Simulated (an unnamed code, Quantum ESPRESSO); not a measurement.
# The work function of Sr(111), 5 layers, one monolayer of Na on fcc sites, level by level, part 3 of 5

Aim: the work function of each face of Sr(111), 5 layers, one monolayer of Na on fcc sites, and how it moves with functional, pseudopotentials and boundary condition.

Quantum ESPRESSO 7.5; plane-wave DFT, PBE, GBRV ultrasoft pseudopotentials; geometry and cross-check by the unnamed code with PAW datasets.

So far. Step 4 (Potential by pp.x): A straight line through the vacuum has a slope of 3 meV/Å; the tail of the density may enter that fit. Step 5 (Planar and running averages): Where the running mean is not flat inside, average.x's window, rounded to the grid, doesn't match the spacings there.

**6. Valence density**

The density shows how far the electrons spill into the vacuum.

Contents of rho.in:

```
&inputpp
  prefix = 'scf'
  outdir = './out'
  filplot = 'rho.dat'
  plot_num = 0
/
```

The run is started by

```sh
OMP_NUM_THREADS=1 mpirun -n 4 pp.x -in rho.in > rho.out
```

The log of the run:

```text
[banner, memory and clock lines left out]
Program POST-PROC v.7.5 starts

          URL

     ./out/scf.save/

     IMPORTANT: XC functional enforced from input :
     Exchange-correlation= PBE
                           (   1   4   3   4   0   0   0)
     Any further DFT definition will be discarded
     Please, verify this is what you really want

     negative rho (up, down):  3.328E-01 0.000E+00

     Adding external electric field

     Computed dipole along edir(3) :
        Dipole                0.0147 Ry au,          0.0373 Debye
        Dipole field          0.0001 Ry au,

        Potential amp.       -0.0062 Ry
        Total length         59.9412 bohr

     Calling punch_plot, plot_num =   0
     Writing data to file  rho.dat
     Message from routine chdens:
     namelist plot not found or invalid, exiting
```

This step gave:

| Property | Result |
| --- | --- |
| electrons by integration | 59.00 e |

The valence density, planar mean oscillates, so the rows of the table below give means over windows of 2 Å about each position, cut where the curve ends. Its maxima inside the range that stand out by 2 % of the span (Å: e/Å³): 8.0: 0.390, 11.6: 0.387, 12.0: 0.387, 15.6: 0.386, 19.0: 0.387, 22.0: 0.387, 25.5: 0.797. Its minima: 10.1: 0.0409, 11.8: 0.370, 13.5: 0.0410, 17.1: 0.0421, 20.5: 0.0419, 24.2: 0.0339.

Mean over planes. Table of valence density, planar mean by z; means over each step:

z (Å), valence density, planar mean (e/Å³) and a bar:
```
        2      0.000 
        4      0.000 
        6      0.010 #
        8      0.263 #############################
       10      0.068 ########
       12      0.270 ##############################
       14      0.108 ############
       16      0.215 ########################
       18      0.197 ######################
       20      0.127 ##############
       22      0.265 #############################
       24      0.065 #######
       26      0.250 ############################
       28      0.003 
       30      0.000 
       32      0.000
```

Valence density in the ca plane at fractional y = 0.333, with atoms of Sr and Na within 0.2 Å of it. It is the smooth field of the valence electrons, not physical close to the nuclei.

Ten steps, logarithmic in the rise over the least value, from '0' (0 e/Å³) to '9' (18 e/Å³), each cell a mean:
```
00000000110000000111000000000000000000000000
00000001110000000111000000000000000000000000
00000001110000000111000000000000000000000000
00000000000000000000000000000000000000000000
21000000000000000000000000110000000000000000
42100000000000000000000002542000000000000000
54100000000000000000000016995100000000000000
54100000000000000000000016995100000000000000
43100000000000000000000013653000000000000000
21000000000000000000000000110000000000000000
00000000000000000000000000000000000000000000
```
Columns run along c (16.0 Å, from fractional 0.48 to 0.96 of the cell), rows up along a (4.3 Å). Atoms in or near the plane, at fractional coordinates: Na at (0.77, 0.33).

The density integrates to 59.000 electrons, as the 59 of the input ask.

**7. Projected density of states**

Projections on atomic orbitals tell which layers and orbitals hold the states near the zero of energy.

Contents of pdos.in:

```
&projwfc
  prefix = 'scf'
  outdir = './out'
  filpdos = 'pdos'
  Emin = -6.216
  Emax = 5.784
  DeltaE = 0.1
  ngauss = 0
  degauss = 0.01
/
```

The run is started by

```sh
OMP_NUM_THREADS=1 mpirun -n 4 projwfc.x -in pdos.in > pdos.out
```

The log of the run:

```text
[banner, memory and clock lines left out]
Program PROJWFC v.7.5 starts

          URL

     ./out/scf.save/

     IMPORTANT: XC functional enforced from input :
     Exchange-correlation= PBE
                           (   1   4   3   4   0   0   0)
     Any further DFT definition will be discarded
     Please, verify this is what you really want

     negative rho (up, down):  3.328E-01 0.000E+00

     Adding external electric field

     Computed dipole along edir(3) :
        Dipole                0.0147 Ry au,          0.0373 Debye
        Dipole field          0.0001 Ry au,

        Potential amp.       -0.0062 Ry
        Total length         59.9412 bohr

     Gaussian broadening (read from input): ngauss,degauss=   0    0.010000

     Calling projwave ....
     one sub-group per band group will be used

     linear algebra parallelized on   4 procs

  Problem Sizes
  natomwfc =           70
  nx       =           35
  nbnd     =           36
  nkstot   =           20
  npwx     =         3963
  nkb      =          103

     Atomic states used for projection
     (read from pseudopotential files):

     state #   1: atom   1 (Sr ), wfc  1 (l=0 m= 1)
     state #   2: atom   1 (Sr ), wfc  2 (l=1 m= 1)
     state #   3: atom   1 (Sr ), wfc  2 (l=1 m= 2)
     state #   4: atom   1 (Sr ), wfc  2 (l=1 m= 3)
     state #   5: atom   1 (Sr ), wfc  3 (l=2 m= 1)
     state #   6: atom   1 (Sr ), wfc  3 (l=2 m= 2)
     state #   7: atom   1 (Sr ), wfc  3 (l=2 m= 3)
     state #   8: atom   1 (Sr ), wfc  3 (l=2 m= 4)
     state #   9: atom   1 (Sr ), wfc  3 (l=2 m= 5)
     state #  10: atom   1 (Sr ), wfc  4 (l=0 m= 1)
     state #  11: atom   1 (Sr ), wfc  5 (l=1 m= 1)
     state #  12: atom   1 (Sr ), wfc  5 (l=1 m= 2)
     state #  13: atom   1 (Sr ), wfc  5 (l=1 m= 3)
     state #  14: atom   2 (Sr ), wfc  1 (l=0 m= 1)
     state #  15: atom   2 (Sr ), wfc  2 (l=1 m= 1)
     state #  16: atom   2 (Sr ), wfc  2 (l=1 m= 2)
     state #  17: atom   2 (Sr ), wfc  2 (l=1 m= 3)
     state #  18: atom   2 (Sr ), wfc  3 (l=2 m= 1)
     state #  19: atom   2 (Sr ), wfc  3 (l=2 m= 2)
     state #  20: atom   2 (Sr ), wfc  3 (l=2 m= 3)
     state #  21: atom   2 (Sr ), wfc  3 (l=2 m= 4)
     state #  22: atom   2 (Sr ), wfc  3 (l=2 m= 5)
     state #  23: atom   2 (Sr ), wfc  4 (l=0 m= 1)
     state #  24: atom   2 (Sr ), wfc  5 (l=1 m= 1)
     state #  25: atom   2 (Sr ), wfc  5 (l=1 m= 2)
     state #  26: atom   2 (Sr ), wfc  5 (l=1 m= 3)
     state #  27: atom   3 (Sr ), wfc  1 (l=0 m= 1)
     state #  28: atom   3 (Sr ), wfc  2 (l=1 m= 1)
     state #  29: atom   3 (Sr ), wfc  2 (l=1 m= 2)
     state #  30: atom   3 (Sr ), wfc  2 (l=1 m= 3)
     state #  31: atom   3 (Sr ), wfc  3 (l=2 m= 1)
     state #  32: atom   3 (Sr ), wfc  3 (l=2 m= 2)
     state #  33: atom   3 (Sr ), wfc  3 (l=2 m= 3)
     state #  34: atom   3 (Sr ), wfc  3 (l=2 m= 4)
     state #  35: atom   3 (Sr ), wfc  3 (l=2 m= 5)
     state #  36: atom   3 (Sr ), wfc  4 (l=0 m= 1)
     state #  37: atom   3 (Sr ), wfc  5 (l=1 m= 1)
     state #  38: atom   3 (Sr ), wfc  5 (l=1 m= 2)
     state #  39: atom   3 (Sr ), wfc  5 (l=1 m= 3)
     state #  40: atom   4 (Sr ), wfc  1 (l=0 m= 1)
     state #  41: atom   4 (Sr ), wfc  2 (l=1 m= 1)
     state #  42: atom   4 (Sr ), wfc  2 (l=1 m= 2)
     state #  43: atom   4 (Sr ), wfc  2 (l=1 m= 3)
     state #  44: atom   4 (Sr ), wfc  3 (l=2 m= 1)
     state #  45: atom   4 (Sr ), wfc  3 (l=2 m= 2)
     state #  46: atom   4 (Sr ), wfc  3 (l=2 m= 3)
     state #  47: atom   4 (Sr ), wfc  3 (l=2 m= 4)
     state #  48: atom   4 (Sr ), wfc  3 (l=2 m= 5)
     state #  49: atom   4 (Sr ), wfc  4 (l=0 m= 1)
     state #  50: atom   4 (Sr ), wfc  5 (l=1 m= 1)
     state #  51: atom   4 (Sr ), wfc  5 (l=1 m= 2)
     state #  52: atom   4 (Sr ), wfc  5 (l=1 m= 3)
     state #  53: atom   5 (Sr ), wfc  1 (l=0 m= 1)
     state #  54: atom   5 (Sr ), wfc  2 (l=1 m= 1)
     state #  55: atom   5 (Sr ), wfc  2 (l=1 m= 2)
     state #  56: atom   5 (Sr ), wfc  2 (l=1 m= 3)
     state #  57: atom   5 (Sr ), wfc  3 (l=2 m= 1)
     state #  58: atom   5 (Sr ), wfc  3 (l=2 m= 2)
     state #  59: atom   5 (Sr ), wfc  3 (l=2 m= 3)
     state #  60: atom   5 (Sr ), wfc  3 (l=2 m= 4)
     state #  61: atom   5 (Sr ), wfc  3 (l=2 m= 5)
     state #  62: atom   5 (Sr ), wfc  4 (l=0 m= 1)
     state #  63: atom   5 (Sr ), wfc  5 (l=1 m= 1)
     state #  64: atom   5 (Sr ), wfc  5 (l=1 m= 2)
     state #  65: atom   5 (Sr ), wfc  5 (l=1 m= 3)
     state #  66: atom   6 (Na ), wfc  1 (l=0 m= 1)
     state #  67: atom   6 (Na ), wfc  2 (l=1 m= 1)
     state #  68: atom   6 (Na ), wfc  2 (l=1 m= 2)
     state #  69: atom   6 (Na ), wfc  2 (l=1 m= 3)
     state #  70: atom   6 (Na ), wfc  3 (l=0 m= 1)

[... projections of each state ...]
Lowdin Charges:

     Atom #   1: total charge =   9.9906, s =  2.5027,
     Atom #   1: total charge =   9.9906, p =  6.7268, pz=  2.1814, px=  2.2727, py=  2.2727,
     Atom #   1: total charge =   9.9906, d =  0.7611, dz2=  0.1104, dxz=  0.1117, dyz=  0.1117, dx2-y2=  0.2136, dxy=  0.2136,
     Atom #   2: total charge =  10.0017, s =  2.3679,
     Atom #   2: total charge =  10.0017, p =  6.7282, pz=  2.2397, px=  2.2443, py=  2.2443,
     Atom #   2: total charge =  10.0017, d =  0.9055, dz2=  0.1701, dxz=  0.1863, dyz=  0.1863, dx2-y2=  0.1814, dxy=  0.1814,
     Atom #   3: total charge =   9.9977, s =  2.3639,
     Atom #   3: total charge =   9.9977, p =  6.7269, pz=  2.2432, px=  2.2418, py=  2.2418,
     Atom #   3: total charge =   9.9977, d =  0.9069, dz2=  0.1668, dxz=  0.1933, dyz=  0.1933, dx2-y2=  0.1767, dxy=  0.1767,
     Atom #   4: total charge =   9.9993, s =  2.3631,
     Atom #   4: total charge =   9.9993, p =  6.7332, pz=  2.2504, px=  2.2414, py=  2.2414,
     Atom #   4: total charge =   9.9993, d =  0.9030, dz2=  0.1750, dxz=  0.1883, dyz=  0.1883, dx2-y2=  0.1757, dxy=  0.1757,
     Atom #   5: total charge =  10.3619, s =  2.4699,
     Atom #   5: total charge =  10.3619, p =  6.9355, pz=  2.3627, px=  2.2864, py=  2.2864,
     Atom #   5: total charge =  10.3619, d =  0.9566, dz2=  0.1762, dxz=  0.2131, dyz=  0.2131, dx2-y2=  0.1770, dxy=  0.1770,
     Atom #   6: total charge =   8.6123, s =  2.6162,
     Atom #   6: total charge =   8.6123, p =  5.9962, pz=  1.9984, px=  1.9989, py=  1.9989,
     Atom #   6: total charge =   8.6123, d =  0.0000, dz2=  0.0000, dxz=  0.0000, dyz=  0.0000, dx2-y2=  0.0000, dxy=  0.0000,
     Spilling Parameter:   0.0006
```

Read from the output:

```
spilling of the projection : 6.00e-4
```

Projected DOS an atom over height of the atomic layer and energy from the Fermi level. Columns are the atomic layers from the bottom up.

Ten even steps from '0' (0.00 states/eV) to '9' (2.38 states/eV), each cell a mean:
```
988891
666671
222231
433351
344441
111110
221220
112110
000010
011100
000000
000000
000000
000000
000000
000000
000000
000000
000000
000000
000000
000000
```
Columns: height of the atomic layer (Å) from 8.3 to 25.4 (not evenly spaced); rows upwards: energy from the Fermi level (eV) from -8.00 to 0.500.

The atomic orbitals miss 0.1 % of the occupied states; for empty states the projections can miss much more.

**8. SCF with pw.x: open boundaries by the effective screening medium**

The effective screening medium with bc1 puts vacuum on both sides and removes the images along the normal. The slab must sit about z = 0, symmetry is kept, and the .esm1 file holds the planar potential.

Contents of esm.in:

```
&control
  prefix = 'esm'
  outdir = './out'
  pseudo_dir = './pseudo'
  calculation = 'scf'
  tprnfor = .true.
/
&system
  ibrav = 0
  nat = 6
  ntyp = 2
  ecutwfc = 40
  ecutrho = 200
  occupations = 'smearing'
  smearing = 'mv'
  degauss = 0.02
  assume_isolated = 'esm'
  esm_bc = 'bc1'
/
&electrons
  conv_thr = 1e-07
  mixing_beta = 0.4
  electron_maxstep = 120
  mixing_mode = 'local-TF'
/
ATOMIC_SPECIES
  Sr  87.6200  sr_pbe_v1.uspp.F.UPF
  Na  22.9898  na_pbe_v1.5.uspp.F.UPF
CELL_PARAMETERS angstrom
  4.29920922958954 0.00000000000000 0.00000000000000
  2.14960461479477 3.72322440900906 0.00000000000000
  0.00000000000000 0.00000000000000 33.04115854670000
ATOMIC_POSITIONS crystal
  Sr  0.666666666667 0.666666666667 -0.258989638143
  Sr  0.000000000000 0.000000000000 -0.152749730443
  Sr  0.333333333333 0.333333333333 -0.046509822643
  Sr  0.666666666667 0.666666666667 0.058606568200
  Sr  0.000000000000 -0.000000000000 0.164162517210
  Na  0.333333333333 0.333333333333 0.258989638143
K_POINTS automatic
  6 6 1 0 0 0
```

The run is started by

```sh
OMP_NUM_THREADS=1 mpirun -n 4 pw.x -nk 2 -in esm.in > esm.out
```

The log of the run:

```text
[banner, memory and clock lines left out]
Program PWSCF v.7.5 starts
[citation notice left out]

[...]
Message from routine setup:
[...]
bravais-lattice index     =            0
     lattice parameter (alat)  =       8.1243  a.u.
     unit-cell volume          =    3569.1078 (a.u.)^3
     number of atoms/cell      =            6
     number of atomic types    =            2
     number of electrons       =        59.00
     number of Kohn-Sham states=           36
     kinetic-energy cutoff     =      40.0000  Ry
     charge density cutoff     =     200.0000  Ry
     scf convergence threshold =      1.0E-07
     mixing beta               =       0.4000
     number of iterations used =            8  local-TF  mixing
     Exchange-correlation=  SLA  PW   PBX  PBC
                           (   1   4   3   4   0   0   0)

     Effective Screening Medium Method
     Boundary Conditions: Vacuum-Slab-Vacuum
     total charge in unit cell        =   0.0000
     grid points for fit at edges     =        4

[...]
PseudoPot. # 1 for Sr read from file:
     ./pseudo/sr_pbe_v1.uspp.F.UPF
     Pseudo is Ultrasoft + core correction, Zval = 10.0
     Generated by new atomic code, or converted to UPF format
     Using radial grid of  883 points,  6 beta functions with:
                l(1) =   0
                l(2) =   0
                l(3) =   1
                l(4) =   1
                l(5) =   2
                l(6) =   2
     Q(r) pseudized with  6 coefficients,  rinner =    1.400   1.400   1.400
                                                       1.400   1.400

     PseudoPot. # 2 for Na read from file:
     ./pseudo/na_pbe_v1.5.uspp.F.UPF
     Pseudo is Ultrasoft, Zval =  9.0
     Generated by new atomic code, or converted to UPF format
     Using radial grid of  819 points,  5 beta functions with:
                l(1) =   0
                l(2) =   0
                l(3) =   1
                l(4) =   1
                l(5) =   2
     Q(r) pseudized with  8 coefficients,  rinner =    1.250   1.250   1.250
                                                       1.250   1.250

     atomic species   valence    mass     pseudopotential
     Sr               10.00    87.62000     Sr( 1.00)
     Na                9.00    22.98980     Na( 1.00)

      6 Sym. Ops. (no inversion) found

[...]
number of k points=     7  Marzari-Vanderbilt smearing, width (Ry)=  0.0200
[...]
Dense  grid:   170621 G-vectors     FFT dimensions: (  40,  40, 288)

     Smooth grid:   122063 G-vectors     FFT dimensions: (  36,  36, 256)

     Initial potential from superposition of free atoms

     starting charge      58.8254, renormalised to      59.0000

     negative rho (up, down):  3.197E-01 0.000E+00
     Starting wfcs are   70 randomized atomic wfcs

     Self-consistent Calculation

     iteration #  1     ecut=    40.00 Ry     beta= 0.40
     Davidson diagonalization with overlap
     ethr =  1.00E-02,  avg # of iterations =  2.0

     negative rho (up, down):  3.215E-01 0.000E+00

     total energy              =    -446.02275287 Ry
     estimated scf accuracy    <       8.03953654 Ry

     iteration #  2     ecut=    40.00 Ry     beta= 0.40
[...]
negative rho (up, down):  3.244E-01 0.000E+00

[...]
total energy              =    -445.96918759 Ry
     estimated scf accuracy    <       2.69848419 Ry

     iteration #  3     ecut=    40.00 Ry     beta= 0.40
[...]
negative rho (up, down):  3.274E-01 0.000E+00

[...]
total energy              =    -445.96123860 Ry
     estimated scf accuracy    <       0.40617362 Ry

     iteration #  4     ecut=    40.00 Ry     beta= 0.40
[...]
negative rho (up, down):  3.301E-01 0.000E+00

[...]
total energy              =    -445.95673890 Ry
     estimated scf accuracy    <       0.12879352 Ry

     iteration #  5     ecut=    40.00 Ry     beta= 0.40
[...]
c_bands:  2 eigenvalues not converged
     c_bands:  2 eigenvalues not converged
     c_bands:  4 eigenvalues not converged
[...]
negative rho (up, down):  3.277E-01 0.000E+00

[...]
total energy              =    -446.01579290 Ry
     estimated scf accuracy    <       0.84315211 Ry

     iteration #  6     ecut=    40.00 Ry     beta= 0.40
[...]
negative rho (up, down):  3.271E-01 0.000E+00

[...]
total energy              =    -446.03694455 Ry
     estimated scf accuracy    <       0.13716205 Ry

[...]
iteration # 42     ecut=    40.00 Ry     beta= 0.40
[...]
c_bands:  1 eigenvalues not converged
     c_bands:  2 eigenvalues not converged
[...]
negative rho (up, down):  3.323E-01 0.000E+00

[...]
total energy              =    -446.02900361 Ry
     estimated scf accuracy    <       0.00000053 Ry

     iteration # 43     ecut=    40.00 Ry     beta= 0.40
[...]
negative rho (up, down):  3.323E-01 0.000E+00

[...]
total energy              =    -446.02899475 Ry
     estimated scf accuracy    <       0.00000020 Ry

     iteration # 44     ecut=    40.00 Ry     beta= 0.40
[...]
c_bands:  1 eigenvalues not converged
[...]
negative rho (up, down):  3.324E-01 0.000E+00

[...]
total energy              =    -446.02899263 Ry
     estimated scf accuracy    <       0.00000017 Ry

     iteration # 45     ecut=    40.00 Ry     beta= 0.40
[...]
negative rho (up, down):  3.324E-01 0.000E+00

[...]
End of self-consistent calculation

          k = 0.0000 0.0000 0.0000 ( 15239 PWs)   bands (ev):

   -55.8688 -39.6237 -39.3603 -39.2675 -39.2592 -39.2464 -27.8016 -27.7771
   -27.7771 -21.6619 -21.4994 -21.4994 -21.3668 -21.3088 -21.2702 -21.2702
   -21.2394 -21.1816 -21.1816 -21.1772 -21.1705 -21.1705 -21.1577 -21.1577
    -6.1669  -5.8854  -5.4305  -4.8500  -4.2354  -3.6739  -2.5144  -2.1406
    -1.7886  -1.4203  -0.9721  -0.4946

          k = 0.0000 0.1925 0.0000 ( 15200 PWs)   bands (ev):

   -55.8688 -39.6216 -39.3582 -39.2652 -39.2572 -39.2445 -27.8014 -27.7784
   -27.7774 -21.6566 -21.5343 -21.5077 -21.3585 -21.3086 -21.2988 -21.2787
   -21.2447 -21.2129 -21.2055 -21.1915 -21.1884 -21.1786 -21.1755 -21.1646
    -5.7876  -5.5153  -5.0744  -4.5106  -3.9069  -3.3448  -2.4663  -2.0599
    -1.7182  -1.4137  -1.1177  -1.0490

[...]
the Fermi energy is    -2.6334 ev

!    total energy              =    -446.02899336 Ry
     estimated scf accuracy    <       0.00000001 Ry
     smearing contrib. (-TS)   =      -0.00670839 Ry
     internal energy E=F+TS    =    -446.02228498 Ry

     The total energy is F=E-TS. E is the sum of the following terms:
     one-electron contribution =    9532.33568211 Ry
     hartree contribution      =   -4776.81354111 Ry
     xc contribution           =    -104.84773370 Ry
     ewald contribution        =   -5096.69669227 Ry

     convergence has been achieved in  45 iterations

     negative rho (up, down):  3.324E-01 0.000E+00

     Forces acting on atoms (cartesian axes, Ry/au):

     atom    1 type  1   force =     0.00000000    0.00000000    0.00259009
     atom    2 type  1   force =     0.00000000    0.00000000   -0.00152755
     atom    3 type  1   force =     0.00000000    0.00000000   -0.00128559
     atom    4 type  1   force =     0.00000000    0.00000000    0.00018926
     atom    5 type  1   force =     0.00000000    0.00000000    0.00004882
     atom    6 type  2   force =     0.00000000    0.00000000   -0.00000192

     Total force =     0.003276     Total SCF correction =     0.000287

[...]
```

This step gave:

| Quantity | Value |
| --- | --- |
| Fermi energy | -2.633 eV |
| vacuum line at the lower end of the cell, over the Fermi level | 2.673 eV |
| vacuum line at the upper end of the cell, over the Fermi level | 2.593 eV |

Electrostatic potential energy of an electron; zero at the Fermi level. Table of potential energy, planar mean by z:

```csv
z (Å),"potential energy, planar mean (eV)"
-16,2.67
-15,2.67
-14,2.67
-13,2.66
-12,2.61
-11,2.31
-10,0.738
-9,-8.98
-8,-6.36
-7,1.48
-6,-1.03
-5,-14.6
-4,-0.343
-3,1.35
-2,-8.30
-1,-6.78
0,1.44
1,-1.12
2,-14.6
3,-0.269
4,1.27
5,-9.12
6,-6.17
7,1.52
8,4.89
9,8.66
10,1.86
11,2.46
12,2.57
13,2.59
14,2.59
15,2.59
16,2.59
```

The vacuum levels are read from the outermost 0.7 Å of the cell on either side.

The run needed 45 iterations to bring the estimated error under 1e-07 Ry; the largest force on any atom, held or free, is 0.07 eV/Å.

The upper level is 2.593 eV against 2.589 eV from the periodic run.

[end of part 3 of 5]

[Logs are printed without paths, hosts, clocks, repeated set-up lines and the standing remarks that a program may print on its own settings, such as how far it seeks lower states.]

[Hosts, paths, dates, database ids (printed as entryN), source tags and the programs' standing remarks are cut or masked in the printed files.]

[Maps of the electrostatic potential energy from the unnamed code leave out the sawtooth potential of an applied field or a dipole correction, so their vacuum need not be flat; planar profiles and work functions include it.]
